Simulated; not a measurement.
## RbCl (model cell, started as wurtzite): vibrational entropy S against temperature, fitted and tested on a withheld row

System: RbCl (model cell, started as wurtzite), 2 Rb and 2 Cl in the cell, space group P6_3/mmc. Cell as run: a = 5.549, b = 5.549, c = 6.487 Å, angles 90.0, 90.0, 120.0°, 4 atoms. From the study “RbCl (model cell, started as wurtzite): phonons and vibrational spectra”.

Method: DFT PBEsol, scalar-relativistic, plane waves, PAW; PAW set soft_1. Settings shared by all rows: cutoff 420 eV, 6×6×4 k-mesh, 2×2×2 q-mesh, fixed occupations, PAW set soft 1. The program's warnings: image ties in doubt and phonon interpolation lacks quadrupole term. Without the field, the optical modes at Γ span 42 to 128 cm⁻¹. With the macroscopic field of the longitudinal modes the top of the zone-centre spectrum lies at 171 cm⁻¹, against 128 cm⁻¹ without it. The starting cell was built on a prototype and not taken from a measurement, so the phase need not exist. These are harmonic frequencies at zero temperature: anharmonic shifts, linewidths and thermal expansion are left out.

Harmonic thermodynamic functions per atom, from the density of states. Interpolated from a 2×2×2 q mesh.

Computed values, one withheld:

```csv
temperature (K),vibrational entropy S (J/mol-atom/K)
0,0.00
50,10.70
100,23.49
200,39.37
300,49.21
400,?
500,61.81
600,66.33
700,70.16
800,73.48
900,76.41
1000,79.03
```

**Question.** What vibrational entropy S should the row at temperature = 400 K hold? Fit a suitable law to the other rows.

**Law.** At high temperature the harmonic entropy is S = 3R [ln(T/θ₀) + 1] + b/T², with kθ₀ the geometric mean of ħω, so S − 3R ln T is a straight line in 1/T² (3R = 24.943 J/(mol K), T in K). Only rows from 300 K up are used. In symbols, S − 3R ln T = c0 + c1 (10⁴/T²), with vibrational entropy S in J/mol-atom/K.

**Fit.** Least squares on 7 rows: the means are 0.0338953 for 10⁴/T² and -93.2196 for S − 3R ln T; the sums about the means are Sxx = 0.00758787 and Sxy = 0.0156515. So c1 = Sxy/Sxx = 2.0627 and c0 = -93.2196 − c1 × 0.0338953 = -93.2895.

```csv
temperature (K),10⁴/T²,S − 3R ln T,computed,fit,computed − fit
300,0.11111,-93.0617,49.21,49.211,-0.001
500,0.04,-93.2035,61.81,61.806,0.004
600,0.027778,-93.2312,66.33,66.329,0.001
700,0.020408,-93.2462,70.16,70.159,0.001
800,0.015625,-93.2569,73.48,73.480,0.000
900,0.012346,-93.2649,76.41,76.411,-0.001
1000,0.01,-93.2729,79.03,79.034,-0.004
```

The intercept is 3R (1 − ln θ₀), so θ₀ = exp(1 − c0/3R) = 114 K, or 79.5 cm⁻¹.

**Prediction.** At temperature = 400 K, 10⁴/T² = 0.0625, the fit gives S − 3R ln T = -93.1606, so the law predicts 56.287 J/mol-atom/K. The computed value is 56.29 J/mol-atom/K, within one unit of its last digit of the prediction. The row lies between fitted rows, so this is an interpolation.

The run (DFPT phonons, PBEsol, RbCl, 4 atoms, k-mesh 6×6×4, cutoff 420 eV, q-mesh 2×2×2) took 46 s on 4 threads of AMD EPYC 9R14 (Zen 4), shared host.

[Logs are printed without paths, hosts, clocks, repeated set-up lines and the standing remarks that a program may print on its own settings, such as how far it seeks lower states.]

[Hosts, paths, dates, database ids (printed as entryN), source tags and the programs' standing remarks are cut or masked in the printed files.]
